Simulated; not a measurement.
# B on Ti(0001): change of the work function, part 4 of 4

How does B on the fcc site change the work function of Ti(0001) as the layer fills?

Plane-wave DFT, PBE, built-in PAW.

So far, work function, upper face (eV): step 2 (the clean slab) 4.37; step 3 (37 atoms, coverage 0.111 ML, cell 3x3) 4.66; step 4 (17 atoms, coverage 0.25 ML, cell 2x2) 5.10.

## 5. The covered slab, k-mesh 6×6×1, coverage 0.5 ML (continued)

The density of states has structure finer than the step of the table below, so its rows give means over 0.2 eV, whole bins alone (the curve runs from -8 to 0.78 eV). Peaks (eV: height): -1.26: 38.2, -0.72: 43.1, -0.63: 46.1, 0.18: 41.9, 0.42: 39.4, 0.54: 39.0, 0.75: 46.5.

Density of states against energy, zero at the Fermi level; means over each step:

| energy (eV) | density of states (states/eV a cell) |
| --- | --- |
| -7.2 | 0 |
| -7.0 | 1.22 |
| -6.8 | 2.19 |
| -6.6 | 2.82 |
| -6.4 | 2.15 |
| -6.2 | 1.58 |
| -6.0 | 0.897 |
| -5.8 | 1.91 |
| -5.6 | 1.86 |
| -5.4 | 3.38 |
| -5.2 | 3.00 |
| -5.0 | 2.53 |
| -4.8 | 1.27 |
| -4.6 | 1.36 |
| -4.4 | 2.18 |
| -4.2 | 2.54 |
| -4.0 | 2.50 |
| -3.8 | 3.80 |
| -3.6 | 3.19 |
| -3.4 | 3.18 |
| -3.2 | 3.13 |
| -3.0 | 7.74 |
| -2.8 | 8.87 |
| -2.6 | 10.7 |
| -2.4 | 13.9 |
| -2.2 | 17.5 |
| -2.0 | 18.7 |
| -1.8 | 21.6 |
| -1.6 | 21.7 |
| -1.4 | 15.8 |
| -1.2 | 28.7 |
| -1.0 | 21.0 |
| -0.8 | 27.1 |
| -0.6 | 22.8 |
| -0.4 | 20.4 |
| -0.2 | 23.9 |
| 0.0 | 29.4 |
| 0.2 | 35.1 |
| 0.4 | 33.0 |
| 0.6 | 34.2 |

The relaxation took 7 steps and lowered the energy by 1.8 eV; the largest force on the free atoms ends at 0.016 eV/Å.

The covered face has 4.81 eV, +0.44 eV against the clean one; the bare back face has moved by -0.01 eV, a measure of how thin the slab is.

## 6. The covered slab, k-mesh 12×12×1, coverage 1 ML

System of this step: B/Ti(0001). The cell holds 5 atoms: 4 Ti and 1 B. Cell: a = 2.950 Å, b = 2.950 Å, c = 26.769 Å, α = 90.0°, β = 90.0°, γ = 60.0°. Vacuum lies along c.

Another coverage, to see how the dipoles act on each other as their distance changes.

File input.yaml:

```yaml
crystal:
  lattice:
    - [2.95, 0.0, 0.0]
    - [1.475, 2.5547749412, 0.0]
    - [0.0, 0.0, 26.7693427757]
  atoms:
    - { symbol: Ti, position: [0.6666666667, 0.6666666667, 0.3362054898] }
    - { symbol: Ti, position: [0.0, 0.0, 0.4237048363] }
    - { symbol: Ti, position: [0.6666666667, 0.6666666667, 0.5137445445] }
    - { symbol: Ti, position: [0.0, 0.0, 0.5947579219] }
    - { symbol: B, position: [0.3333333333, 0.3333333333, 0.6637945102] }
kpoints:
  mp_grid: { grid: [12, 12, 1] }
hamiltonian:
  xc: pbe
scf:
  occupations: { method: fermi_dirac, width: 0.1 }
  convergence: { dr2_threshold: 1.0e-08 }
efield:
  axis: 3
  dipole_correction: true
  ramp_position: 0.97
  ramp_width: 0.06
relax:
  f_tol: 0.02
  max_steps: 60
  constraints: [{ sites: [0, 1] }]
output:
  write_potential: true
  write_density: true
  volumetric_format: npy
```

On the command line:

```sh
$ dft run input.yaml --threads 4 --pin off --max-ram 16384MiB --backend cpu --events-out ev --progress --plain --runs-dir out
```

Numbers of over 12 decimals in the logs are rounded to 6 here.

The program printed:

```text
[...]
Crystal: 5 atoms, lattice volume = 201.749 Å³
Basis set: ecut = 420 eV, 3869 PW (Γ), exchange–correlation on 40×40×360 points (8 copies of the dense FFT grid, shifted against one another)
Bands: 31, of which v1, the nominal top of the filled ones, is band 26 counted from 1 (25 counted from 0)
Symmetry: 6 space group operations
[...]
atoms:
    - { symbol: Ti, position: [0.666667, 0.666667, 0.3362054898] }
    - { symbol: Ti, position: [-1.850371707762447e-17, -1.850371707762447e-17, 0.423705] }
    - { symbol: Ti, position: [0.666667, 0.666667, 0.510647] }
    - { symbol: Ti, position: [-1.9737213924806132e-17, -1.6036723383261147e-17, 0.601120] }
    - { symbol: B, position: [0.333333, 0.333333, 0.656558] }
[key lines of the parts left out:]
SCF converged after 8 iterations
Free energy (F): -10151.191021 eV
Fermi energy:    1.993768 eV
Dipole field:    D = -0.033439 V/Å  (p = -0.037282 e·Å, saw-weighted, corrected)
Work function:   Φ+ = 5.2976 eV   Φ− = 4.4025 eV
```

Wall time 14 s (4 threads of Arm Neoverse V1, shared host); peak memory 0.52 GiB; 54 s of CPU time.

The steps of the relaxation:

| step | energy less that of the first step (eV) | largest force component (eV/Å) |
| --- | --- | --- |
| 1 | 0.0000 | 2.0496 |
| 2 | -0.3992 | 0.2993 |
| 3 | -0.4053 | 0.2116 |
| 4 | -0.4099 | 0.0088 |

Forces are held to the 6 operations that the run works with; a distortion that breaks them can't arise in this run.

The atoms that moved most (Å):

| atom | dx | dy | dz | length |
| --- | --- | --- | --- | --- |
| B5 | 0.000 | 0.000 | -0.194 | 0.194 |
| Ti4 | 0.000 | 0.000 | 0.170 | 0.170 |
| Ti3 | 0.000 | 0.000 | -0.083 | 0.083 |

The relaxed structure:

```
Ti B
1.0
     2.95000    0.00000    0.00000
     1.47500    2.55477    0.00000
     0.00000    0.00000   26.76934
Ti B
4 1
Direct
  0.66667 0.66667 0.33621
  0.00000 0.00000 0.42370
  0.66667 0.66667 0.51065
  0.00000 0.00000 0.60112
  0.33333 0.33333 0.65656
```

Running mean over 2.342 Å of the planar mean; the ramp of the sawtooth is left out. Table of electron's electrostatic potential energy less the Fermi level by z:

| z (Å) | electron's electrostatic potential energy less the Fermi level (eV) |
| --- | --- |
| 3.5 | 4.40 |
| 4.0 | 4.40 |
| 4.5 | 4.40 |
| 5.0 | 4.38 |
| 5.5 | 4.34 |
| 6.0 | 4.22 |
| 6.5 | 3.86 |
| 7.0 | 2.88 |
| 7.5 | 0.363 |
| 8.0 | -3.14 |
| 8.5 | -5.88 |
| 9.0 | -6.73 |
| 9.5 | -6.70 |
| 10.0 | -6.58 |
| 10.5 | -6.55 |
| 11.0 | -6.58 |
| 11.5 | -6.63 |
| 12.0 | -6.70 |
| 12.5 | -6.73 |
| 13.0 | -6.68 |
| 13.5 | -6.60 |
| 14.0 | -6.45 |
| 14.5 | -6.15 |
| 15.0 | -6.03 |
| 15.5 | -6.22 |
| 16.0 | -6.93 |
| 16.5 | -8.22 |
| 17.0 | -7.37 |
| 17.5 | -4.29 |
| 18.0 | -1.47 |
| 18.5 | 0.736 |
| 19.0 | 3.38 |
| 19.5 | 4.81 |
| 20.0 | 5.18 |
| 20.5 | 5.27 |
| 21.0 | 5.29 |
| 21.5 | 5.30 |
| 22.0 | 5.30 |
| 22.5 | 5.30 |
| 23.0 | 5.30 |
| 23.5 | 5.30 |

The relaxation took 4 steps and lowered the energy by 0.41 eV; the largest force on the free atoms ends at 0.0088 eV/Å.

The covered face has 5.30 eV, +0.92 eV against the clean one; the bare back face has moved by -0.02 eV, a measure of how thin the slab is.

## 7. Work function against coverage

This step: plane-wave DFT, PBE, built-in PAW; work function against coverage.

The runs are now put side by side.

This step gave:

| Item | Value |
| --- | --- |
| work function of the clean face | 4.373 eV |
| largest change of the work function | 0.9247 eV |

Table of work function of the covered face by coverage:

| coverage (adsorbates/nm²) | work function of the covered face (eV) |
| --- | --- |
| 0.00 | 4.37 |
| 1.47 | 4.66 |
| 3.32 | 5.10 |
| 6.63 | 4.81 |
| 13.27 | 5.30 |

The dipole per adsorbate comes from the change of the cell's dipole. Coverage, by row:

| coverage (1/nm²) | coverage (ML) | work function (eV) | change (eV) | dipole per adsorbate, positive end outwards (debye) | mean height of the added atoms over the highest substrate atom (Å) |
| --- | --- | --- | --- | --- | --- |
| 1.474 | 0.1111 | 4.661 | 0.2878 | -0.529 | 1.129 |
| 3.317 | 0.25 | 5.098 | 0.725 | -0.586 | 1.08 |
| 6.634 | 0.5 | 4.815 | 0.442 | -0.181 | 1.077 |
| 13.27 | 1 | 5.298 | 0.9247 | -0.189 | 1.484 |

## 8. Results

| Property | Result |
| --- | --- |
| work function of the clean face | 4.37 eV |
| work function at 0.11 ML | 4.66 eV |
| work function at 0.25 ML | 5.10 eV |
| work function at 0.5 ML | 4.81 eV |
| work function at 1 ML | 5.30 eV |
| dipole per adsorbate at 0.11 ML, positive end outwards | -0.53 D |

In words: B raises the work function of Ti(0001) at the lowest coverage, by 0.29 eV: the adsorbate layer has its negative end outwards. The dipole per adsorbate falls from 0.53 to 0.19 D as the layer fills. Neighbouring dipoles depolarise each other, and heights and bonding change with coverage too. The slab has 4 layers, at the tabulated experimental lattice constant, one starting site was run, and quantum-size effects of a slab this thin can reach one or two tenths of an eV.

[Logs are printed without paths, hosts, clocks, repeated set-up lines and the standing remarks that a program may print on its own settings, such as how far it seeks lower states.]

[Hosts, paths, dates, database ids (printed as entryN), source tags and the programs' standing remarks are cut or masked in the printed files.]

[Maps of the electrostatic potential energy from the program leave out the sawtooth potential of an applied field or a dipole correction, so their vacuum need not be flat; planar profiles and work functions include it.]

[The density of states shown here was stored with 400 of the rows of the run's finer table, so its peaks can read low, often by over a quarter, or be missed, and its means over a window can be off by a tenth or more.]
